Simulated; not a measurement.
The compound is VSe2 (1T sheet).

The cell holds 3 atoms: 1 V and 2 Se. Cell: a = 3.330 Å, b = 3.330 Å, c = 29.711 Å, α = 90.0°, β = 90.0°, γ = 120.0°. Vacuum lies along c.

```xyz
3
Lattice="0.0000 -2.3550 2.3550 2.3550 0.0000 -2.3550 17.1539 17.1539 17.1539" Properties=species:S:1:pos:R:3
V     5.4720    5.4720    5.4720
Se    7.9540    5.5990    5.5990
Se    5.3450    2.9901    5.3450
```

The structure was relaxed with PBE. The structure was generated from a model, not taken from a measurement. The runs that relaxed it are not among those shown. The program's search for lower electronic states was switched off, so nothing shows that the state found is the lowest. PAW set soft_2, made with PBE.

A constrained-RPA run (non-magnetic PBE; V d + anion p, bands v7 to c4, 6×6×1 mesh, medium accuracy) builds 11 functions on bands 9.1 eV wide, with 13.0 electrons in the window. The bare on-site interaction is 18.2 eV and the bare J 0.62 eV.

**Question.** Estimate U, U′ and J.

On the V d shell, U = 9.07 eV (50 % of the bare value), U′ = 8.04 eV, J = 0.51 eV.

The parent state is non-magnetic and the interaction static (zero frequency); U depends on the window and the orbitals, so it belongs to this model alone. A window that holds the anion p bands defines a model with explicit ligands; its U belongs to that model and is not the U of DFT+U.

Measured cost: 4.2 min on 8 threads of Arm Neoverse V2, shared host (SCF and constrained RPA, PBE, VSe2, 3 atoms, k-mesh 12×12×1, cutoff 420 eV, screening k-mesh 6×6×1).

[Paths, hosts, dates, memory and timing lines, banners, echoed tables and standing remarks are left out of the program output.]

[Logs are printed without paths, hosts, clocks, repeated set-up lines and the standing remarks that a program may print on its own settings, such as how far it seeks lower states.]

[Runs of the session that timed out or met a known fault of the program may be left out.]

[Hosts, paths, dates, database ids (printed as entryN), source tags and the programs' standing remarks are cut or masked in the printed files.]
